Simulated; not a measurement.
# Simulated STM of Pt(531), part 2 of 2

Aim: Tersoff-Hamann images and vacuum spectra of Pt(531).

Plane-wave DFT, PBE, built-in PAW (the session's first sound run).

So far, work function, upper face (eV): step 2 (relaxing the slab) 5.40.

## Step 3: Images and spectra (continued)

Band density in the cb plane at fractional x = 0.050, with atoms of Pt within 0.2 Å of it.

Ten steps, logarithmic in the rise over the least value, from '0' (0.0 Å⁻³) to '9' (1.1 Å⁻³), each cell a mean:
```
00000000012334443223322333333233321000000000
00000000112222222234333333222122221000000000
00000000122332223333323332223333221000000000
00000000123333234432222222356664321000000000
00000000123332234422222212578986431000000000
00000000122322223322455422699998531000000000
00000000112222222225788742689998531000000000
00000000112344543236999862478886431000000000
00000000113467875337999863246654321000000000
00000000124689997436898852223333221000000000
00000000124689998524677642222223221000000000
00000000124689998512343322333233321000000000
00000000013468875311222222343334321000000000
```
Columns run along c (16.0 Å, from fractional 0.17 to 0.85 of the cell), rows up along b (4.8 Å). Atoms in or near the plane, at fractional coordinates: Pt at (0.39, 0.17), Pt at (0.50, 0.34), Pt at (0.62, 0.53).

By hand: a state at energy E under a flat barrier decays with κ = 0.512 √(barrier in eV) Å⁻¹. For the window at +0.2 V the mean barrier is 5.42 − (+0.10) = 5.32 eV, so κ = 1.18 Å⁻¹ for states at the zone centre; the fit gives 1.26 Å⁻¹. It is larger, as for states with momentum along the surface, which decay faster.

Over the biases and setpoints the corrugation runs from 0.36 to 1.0 Å.

## Step 4: The same run with other settings

A run with a changed input: it repeats the earlier run that gave the images with kpoints.mp_grid.grid from [14, 14, 1] to [3, 3, 1]; its output block differs too.

input.yaml reads:

```yaml
crystal:
  lattice:
    - [4.8009999, 0.0, 0.0]
    - [-0.80016665, 4.73384974, 0.0]
    - [0.0, 0.0, 23.6260093571]
  atoms:
    - { symbol: Pt, position: [0.77142857, 0.62857143, 0.3597729888] }
    - { symbol: Pt, position: [0.02857143, 0.17142857, 0.387818391] }
    - { symbol: Pt, position: [0.28571429, 0.71428571, 0.4158637933] }
    - { symbol: Pt, position: [0.540443266, 0.2562326254, 0.440250232] }
    - { symbol: Pt, position: [0.7945637215, 0.7989144222, 0.4735870599] }
    - { symbol: Pt, position: [0.0495725638, 0.3419940586, 0.5026395328] }
    - { symbol: Pt, position: [0.3120552841, 0.8959889311, 0.5284879224] }
    - { symbol: Pt, position: [0.5684475441, 0.4459726393, 0.5619663544] }
    - { symbol: Pt, position: [0.8088999602, 0.9789632544, 0.595062424] }
    - { symbol: Pt, position: [0.0769930002, 0.5266650733, 0.6155533766] }
    - { symbol: Pt, position: [0.3204601044, 0.0625511479, 0.6375951222] }
kpoints:
  mp_grid: { grid: [3, 3, 1] }
hamiltonian:
  xc: pbe
scf:
  occupations: { method: fermi_dirac, width: 0.05 }
  convergence: { dr2_threshold: 1.0e-09 }
  n_extra_bands: 23
efield:
  axis: 3
  dipole_correction: true
  ramp_position: 0.97
  ramp_width: 0.06
output:
  band_densities: [{ e_range: [-0.7, 0] }, { e_range: [0, 0.7] }]
  write_potential: true
  write_density: true
  volumetric_format: npy
```

Command:

```
$ dft run input.yaml --threads 4 --pin off --max-ram 6144MiB --backend cpu --events-out ev --progress --plain --runs-dir out
```

Elapsed: 17 s, on 4 threads of Arm Neoverse V1, shared host; peak memory 1.5 GiB.

```
                                    quantity   this run  earlier run  difference
              work function, upper face (eV)      5.426        5.422      0.0042
              work function, lower face (eV)      5.376        5.361       0.015
               dipole along the normal (e·Å)  -0.006256    -0.007622      0.0014
              decay constant at -0.7 V (Å⁻¹)      1.306        1.295       0.011
corrugation at -0.7 V, setpoint from 3 Å (Å)     0.9360       0.8885       0.048
              decay constant at +0.7 V (Å⁻¹)      1.237        1.247      -0.010
corrugation at +0.7 V, setpoint from 3 Å (Å)     0.8676       0.9186      -0.051
```

What moves beyond 0.01 in its unit (for the dipole 0.5 % and 5e-5 e·Å, for corrugations under 0.1 Å a tenth of their size): dipole along the normal (+0.00137 e·Å), corrugation at +0.7 V, setpoint from 3 Å (-0.0509 Å), corrugation at -0.7 V, setpoint from 3 Å (+0.0475 Å), work function, lower face (+0.0151 eV) and decay constant at -0.7 V (+0.0108 Å⁻¹), among others.

The change shows in the results, which are not taken further.

## Step 5: The same run with other settings

Another changed input: it repeats the earlier run that gave the images with basis.ecutrho_ratio to 12, total_charge to -1 and kpoints.mp_grid.grid from [14, 14, 1] to [21, 21, 1]; its output block differs too.

input.yaml, as its differences from that of step 4:

```diff
@@ -18,3 +18,3 @@
 kpoints:
-  mp_grid: { grid: [3, 3, 1] }
+  mp_grid: { grid: [21, 21, 1] }
 hamiltonian:
@@ -35 +35,4 @@
   volumetric_format: npy
+basis:
+  ecutrho_ratio: 12
+total_charge: -1
```

The job ended after 0.02 s (4 threads; peak memory 0.032 GiB).

The input was rejected at the start.

The program's message: “Error: efield: with total_charge ≠ 0 without external_charges — the saw-weighted dipole of a charged cell depends on the ramp position (the isolated-slab reference a dipole correction restores does no …”

## Step 6: What came out

```yaml
work_function: 5.42 eV
filled_states_sample_bias_minus_0p2_v_setpoint_the_mean_density_at_3_a: corrugation 0.98 Å, highest over Pt
filled_states_sample_bias_minus_0p2_v_setpoint_the_mean_density_at_4p5_a: corrugation 0.47 Å, highest over Pt
filled_states_sample_bias_minus_0p7_v_setpoint_the_mean_density_at_3_a: corrugation 0.89 Å, highest over Pt
filled_states_sample_bias_minus_0p7_v_setpoint_the_mean_density_at_4p5_a: corrugation 0.46 Å, highest over Pt
filled_states_sample_bias_minus_1p5_v_setpoint_the_mean_density_at_3_a: corrugation 0.80 Å, highest over Pt
filled_states_sample_bias_minus_1p5_v_setpoint_the_mean_density_at_4p5_a: corrugation 0.42 Å, highest over Pt
empty_states_sample_bias_plus_0p2_v_setpoint_the_mean_density_at_3_a: corrugation 1.0 Å, highest over Pt
empty_states_sample_bias_plus_0p2_v_setpoint_the_mean_density_at_4p5_a: corrugation 0.56 Å, highest over Pt
empty_states_sample_bias_plus_0p7_v_setpoint_the_mean_density_at_3_a: corrugation 0.92 Å, highest over Pt
empty_states_sample_bias_plus_0p7_v_setpoint_the_mean_density_at_4p5_a: corrugation 0.50 Å, highest over Pt
empty_states_sample_bias_plus_1p5_v_setpoint_the_mean_density_at_3_a: corrugation 0.78 Å, highest over Pt
empty_states_sample_bias_plus_1p5_v_setpoint_the_mean_density_at_4p5_a: corrugation 0.36 Å, highest over Pt
```

The bright spots lie over Pt in the filled states and over Pt in the empty states, with corrugations from 0.36 to 1.0 Å. Between 3 and 5 Å the density falls as exp(−2κz) with κ from 1.12 to 1.32 Å⁻¹, so the current drops by a factor of 9.3 to 14 per ångström. On this stepped face the corrugation is mostly the profile of the step. The Tersoff-Hamann model takes an s-wave tip and leaves out forces between tip and sample. The in-plane cell was held at the value typed in, not relaxed. Spin-orbit coupling is left out, which matters for the bands of elements this heavy.

[Logs are printed without paths, hosts, clocks, repeated set-up lines and the standing remarks that a program may print on its own settings, such as how far it seeks lower states.]

[Hosts, paths, dates, database ids (printed as entryN), source tags and the programs' standing remarks are cut or masked in the printed files.]
